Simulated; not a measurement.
# Scatterers in a linear Cu chain, part 6 of 6

Which defect blocks the current most, and in which spin?

DFT RPBE, plane waves, PAW; relaxation of a chain's period (the session's first sound run).

So far, conductance of the junction (G₀): step 5 (the open system, 13 atoms, spin collinear, defect one Cu replaced by Y) 0.642; step 8 (transmission between the leads, 14 atoms, spin collinear, defect N placed at …) 0.735; step 10 (transmission between the leads, 13 atoms, spin none, defect one atom moved …) 1.04.

## Step 12: A repeat with changed settings

This step: DFT PBEsol, plane waves, PAW; transmission of a junction in a chain; changed: hamiltonian.xc = "pbesol", scf.lower_state_search = "standard", hamiltonian.pseudopotentials = {"kind": "paw", "source": "dft"}.

System of this step: linear Cu chain, one Cu replaced by Y. The cell holds 13 atoms: 12 Cu and 1 Y. Its edges and angles: a = 7.500 Å, b = 7.500 Å, c = 31.519 Å, α = 90.0°, β = 90.0°, γ = 90.0°. Regions: held atoms, 7 atoms (7 Cu); free atoms, 6 atoms (5 Cu and 1 Y). Vacuum lies along a and b. The structure's axis is c.

The atoms of the transmission run (one Cu replaced by Y) are kept and the input is varied, to see whether the result depends on it. The ELF is not written this time.

input.yaml

```yaml
crystal:
  lattice:
    - [7.5, 0.0, 0.0]
    - [0.0, 7.5, 0.0]
    - [0.0, 0.0, 31.5191046678]
  atoms:
    - { symbol: Cu, position: [0.5, 0.5, 2.0e-10] }
    - { symbol: Cu, position: [0.5, 0.5, 0.0743751717] }
    - { symbol: Cu, position: [0.5, 0.5, 0.1487503432] }
    - { symbol: Cu, position: [0.5, 0.5, 0.2231255152] }
    - { symbol: Cu, position: [0.5, 0.5, 0.2990818559] }
    - { symbol: Cu, position: [0.5, 0.5, 0.3759664909] }
    - { symbol: "Y", position: [0.5, 0.5, 0.4618334648], spin: 0.65 }
    - { symbol: Cu, position: [0.5, 0.5, 0.5476747423] }
    - { symbol: Cu, position: [0.5, 0.5, 0.6245636198] }
    - { symbol: Cu, position: [0.5, 0.5, 0.7003820233] }
    - { symbol: Cu, position: [0.5, 0.5, 0.7768744852] }
    - { symbol: Cu, position: [0.5, 0.5, 0.8512496567] }
    - { symbol: Cu, position: [0.5, 0.5, 0.9256248282] }
magnetization:
  spin_polarized: true
kpoints:
  mp_grid: { grid: [1, 1, 4] }
scf:
  occupations: { method: fermi_dirac, width: 0.05 }
  lower_state_search: standard
hamiltonian:
  xc: pbesol
  pseudopotentials: { kind: paw, source: dft }
output:
  transmission:
    e_range: [-2, 2]
    de: 0.035
    kmesh: [1, 1]
    reduced_basis: true
    leads: [[12, 0]]
  dos: { projected: true, e_range: [-4, 3] }
  write_potential: true
  write_density: true
  volumetric_format: npy
```

Run with:

```
dft run input.yaml --threads 4 --pin off --max-ram 8192MiB --backend cpu --events-out ev --progress --plain --runs-dir out
```

Numbers of over 12 decimals in the logs are rounded to 6 here.

Output:

```text
Warning: Y: the frozen core of the record relaxes in the run; the density that this induces, of no net charge, counts in the energy, the forces and the stress and is in none of the fields that output.write_density writes, but for the moments of the core's response to a field; where the core is relaxed in the converged state, core_induced_density.tsv beside their files holds, by atom and radius, the spherical part of it alone, to first order, the core's and, with some records, what their partial waves miss of the valence's (output.write_density, Limitations, says what it leaves out); compare the fields only with those of runs on the same records
[...]
Crystal: 13 atoms, lattice volume = 1772.950 Å³
Basis set: ecut = 700 eV, 74483 PW (Γ)
Bands: 144, of which v1, the nominal top of the filled ones, is band 120 counted from 1 (119 counted from 0)
Symmetry: 8 space group operations
[...]
k-points: 3 of 4 (time reversal used)
[...]
Starting moments: Σ|m| = 0.65 μB on 1 of 13 sites
[...]
SCF iter   1: F=—  HF=-82833.222797 eV  |F-HF|=—  |Δ(HF+E_count)|=         —  Δρ=1.75e-2 (↑1.75e-2 ↓1.68e-2)  dr2=2.10e1  dr2_m=3.72e-2  M=0.047 μB ∫|m|=0.220 μB  β_m=0.30  ethr=3.10e-3  ⟨swp⟩=7.5  Hψ=3424  notcnv=0  defer=18
[...]
SCF iter  15: F=—  HF=-82829.298575 eV  |F-HF|=—  |Δ(HF+E_count)|=   1.59e-2  Δρ=2.46e-3 (↑2.35e-3 ↓2.46e-3)  dr2=1.87e-1  dr2_m=7.61e-2  M=0.928 μB ∫|m|=1.253 μB  β_m=0.30  ethr=9.63e-4  ⟨swp⟩=2.0  Hψ=851  notcnv=0  defer=81
[...]
spin-set hold released at iteration 15 (site moments' squared step at or under half its running peak, from the soft ceiling on): the magnetisation degrees of freedom join the quasi-Newton model from the next iteration; the mixer history was flushed
SCF iter  16: F=—  HF=-82829.339659 eV  |F-HF|=—  |Δ(HF+E_count)|=   4.11e-2  Δρ=2.50e-3 (↑2.50e-3 ↓1.74e-3)  dr2=7.16e-2  dr2_m=6.30e-2  M=0.763 μB ∫|m|=1.081 μB  β_m=0.65  ethr=7.83e-5  ⟨swp⟩=2.0  Hψ=896  notcnv=0  defer=81
[...]
SCF iter  32: F=-82829.413743 eV  HF=-82829.413743 eV  |F-HF|=1.20e-8  |Δ(HF+E_count)|=   4.44e-9  Δρ=4.14e-7 (↑4.14e-7 ↓3.75e-7)  dr2=1.37e-8  dr2_m=1.25e-10  M=0.692 μB ∫|m|=0.959 μB  ethr=9.91e-12  ⟨swp⟩=3.5  Hψ=1936  notcnv=0
SCF 1 converged in 32 iterations: F = -82829.413743 eV  dr2 = 1.37e-8
[...]
transmission: 102 of 612 steps passed
transmission: 153 of 612 steps passed
[...]
transmission: 612 of 612 steps passed
WARN: The input density's exchange-correlation potential varies sharply where the density is thin. Do not read a vacuum level from v_tot or v_xc, or from such a field of the output density. On a cell that repeats whose density bears no net charge and no dipole along the vacuum's axis use v_es (v_loc + v_h of the components); under efield.dipole_correction with no amplitude use v_es + v_field, which holds any external [...]
SCF converged after 32 iterations
the last check of whether an eigenvalue changes by more than its tolerance under the output density was not made (no_room)
Magnetization: 0.6920 μB (119.8460 up, 119.1540 down)
Absolute magnetization: 0.9715 μB (∫|ρ↑−ρ↓|, with the PAW one-centre terms)
[...]
Per-site moments (μB) at R_I (Å): [(-0.00230747, 0.966999), (0.00135823, 0.966999), (-0.00439685, 0.966999), (0.0033789, 0.966999), (-0.012810, 0.987556), (0.00530631, 0.999626), (0.205898, 1.116077), (0.00547755, 0.999681), (-0.012596, 0.985763), (0.00382932, 0.985763), (-0.00430052, 0.966999), (0.00125984, 0.966999), (-0.00214445, 0.966999)]
Free energy (F): -82829.413743 eV
[...]
Internal energy: -82829.274065 eV  (E = F + TS)
E sigma→0 (E₀):  -82829.343904 eV
Entropy (-TS):   -0.139678 eV (-10.744 meV/atom)
Fermi energy:    -2.847657 eV
[...]
--- Band table (eV; the first three rows and the last of 6) ---
  k-point 0 ↑: bands = [... 116 lower, -3.0120, -2.9694, -2.9694, -2.9535, -2.6057, -2.5640, -2.4828, -2.4307, ... 20 higher]
  k-point 1 ↑: bands = [... 116 lower, -3.0129, -2.9715, -2.9682, -2.9682, -2.7419, -2.5640, -2.4828, -2.2329, ... 20 higher]
  k-point 2 ↑: bands = [... 116 lower, -3.0278, -3.0123, -2.9671, -2.9671, -2.8141, -2.5640, -2.4828, -2.2329, ... 20 higher]
  k-point 2 ↓: bands = [... 116 lower, -3.0128, -2.9704, -2.9684, -2.9684, -2.2734, -2.1156, -2.1156, -2.0132, ... 20 higher]
--- Transmission ---
  basis      : 829 plane waves across, 51 finite elements along
  points     : 1, standing for a mesh of 1 x 1
[...]
filled         : 51.0 meV over the level at which it is neutral
    channels       : 1.000000e0 up, 1.000000e0 down
[...]
junction   : crystal 0 to crystal 0, 1.17 to 30.35 Å
    transmission   : 2.308842e-1 up, 9.045724e-1 down
[...]
conductance    : 7.9824e13 S/m² at 300 K (8.0129e13 on every other energy)
[...]
resistance     : 2.2419e-3 Ω µm² beyond half of each lead's own
```

It took 14 min on 4 threads of Intel Xeon Platinum 8259CL at 2.50GHz (Skylake/Cascade Lake), shared host; peak memory 7 GiB; 37 min of CPU time.

This step gave:

- energy at zero smearing: -82829.3439 eV
- total moment: 0.6920 μB
- absolute moment: 0.9715 μB
- transmission at the energy nearest the Fermi level, spin up: 0.2309
- transmission at the energy nearest the Fermi level, spin down: 0.9046
- step of the lead's Hamiltonian: 11.3 meV
- conductance of the junction: 0.5795 G₀

Table of transmission by energy, zero at the Fermi level:

```
energy (eV)  spin up  spin down
     -2.000    0.183      0.171
     -1.930    0.999      0.114
     -1.790   1.2e-4    0.00106
     -1.615    0.498      0.417
     -1.405    0.985      0.982
     -1.335     1.00       1.00
     -1.300     1.00       1.01
     -1.195    0.953      0.958
     -0.985    0.522      0.490
     -0.810    0.601      0.447
     -0.600    0.976      0.849
     -0.460     1.01      0.957
     -0.390     1.01      0.972
     -0.215    0.926      0.958
     -0.005    0.231      0.905
      0.205    0.671      0.909
      0.415    0.783      0.969
      0.485    0.801      0.999
      0.590    0.820      0.320
      0.800    0.840      0.662
      1.010    0.846      0.779
      1.080    0.847      0.794
      1.185    0.846      0.809
      1.395    0.842      0.819
      1.605    0.834      0.815
      1.815    0.822      0.804
```

Open channels of the lead against energy, zero at the Fermi level:

```
energy (eV)  spin up  spin down
      -2.00        1          1
      -1.90        1          1
      -1.79        1          1
      -1.69        1          1
      -1.58        3          3
      -1.48        3          3
      -1.37        3          3
      -1.23        3          3
      -1.12        3          3
      -1.02        3          3
      -0.92        4          4
      -0.81        4          4
      -0.70        6          6
      -0.60        6          6
      -0.49        6          6
      -0.39        4          4
      -0.28        4          4
      -0.18        4          4
      -0.07        1          1
      -0.01        1          1
       0.07        1          1
       0.17        1          1
       0.28        1          1
       0.38        1          1
       0.48        1          1
       0.59        1          1
       0.69        1          1
       0.80        1          1
       0.91        1          1
       1.01        1          1
       1.11        1          1
       1.22        1          1
       1.36        1          1
       1.47        1          1
       1.57        1          1
       1.68        1          1
       1.78        1          1
       1.89        1          1
       1.99        1          1
```

It took 14 min against 4.8 min for the run it varies, and the conductance is 0.580 G₀ against 0.642 G₀.

The two runs compared:

```
                                                     quantity  this run  the run it varies  difference
                                            total moment (μB)   0.69198            0.75776     -0.0658
                                         absolute moment (μB)   0.97150             1.0096     -0.0381
  transmission at the energy nearest the Fermi level, spin up   0.23088            0.39616      -0.165
transmission at the energy nearest the Fermi level, spin down   0.90457            0.89370      0.0109
                             conductance of the junction (G₀)   0.57951            0.64239     -0.0629
```

The two runs differ clearly in the transmission at the energy nearest the Fermi level, spin up: 0.231 against 0.396.

## Step 13: Summary of results

| Quantity | Value |
| --- | --- |
| conductance of the perfect wire | 1.07 G₀ |
| conductance, one Cu replaced by Y | 0.642 G₀ |
| thermopower, one Cu replaced by Y | -15.0 μV/K |
| spin polarisation of T at the Fermi level, one Cu replaced by Y | -37.0 % |
| conductance, N placed at the side, bridge site | 0.735 G₀ |
| thermopower, N placed at the side, bridge site | -1.61 μV/K |
| conductance, one atom moved sideways, not relaxed | 1.04 G₀ |
| thermopower, one atom moved sideways, not relaxed | 14.7 μV/K |

In words: The lowest conductance comes with one Cu replaced by Y (0.642 G₀) and the highest with one atom moved sideways, not relaxed (1.04 G₀). With one Cu replaced by Y, 61 % of the conductance of that run's own lead (1.06 G₀) is left. With N placed at the side, bridge site, 67 % of the conductance of that run's own lead (1.09 G₀) is left. With one atom moved sideways, not relaxed, 97 % of the conductance of that run's own lead (1.06 G₀) is left, so it scatters little at the Fermi level. Transport is coherent and elastic here: the atoms are frozen, so scattering by vibrations plays no part. With N placed at the side, bridge site several atoms of the wire itself moved far in the relaxation, so the changed stretch between the held leads may scatter as well as the defect. Adsorbates are named by the site where they were placed; the distances after each relaxation show where they ended. The free region is short: held atoms still bear up to 0.4 eV/Å after a relaxation. No search over magnetic orders was made; another may lie lower. One term of the program's error estimate for a conductance, of a junction or of the perfect wire, reaches 24 % in this session. The adsorbed N moved by 1.0 Å in the relaxation, so the site named is where it was put. A cell with an odd number of electrons ran without spin; a level of the scatterer near the Fermi level could split if spin were allowed. Conductances of a perfect chain off the multiples of half a G0 come from band edges within the thermal window; the square box also splits pairs of bands that an isolated chain keeps degenerate, which moves such edges. The lead's cell of one atom keeps the chain straight and evenly spaced; a zigzag or dimerised form may lie lower.

[Logs are printed without paths, hosts, clocks, repeated set-up lines and the standing remarks that a program may print on its own settings, such as how far it seeks lower states.]

[Hosts, paths, dates, database ids (printed as entryN), source tags and the programs' standing remarks are cut or masked in the printed files.]
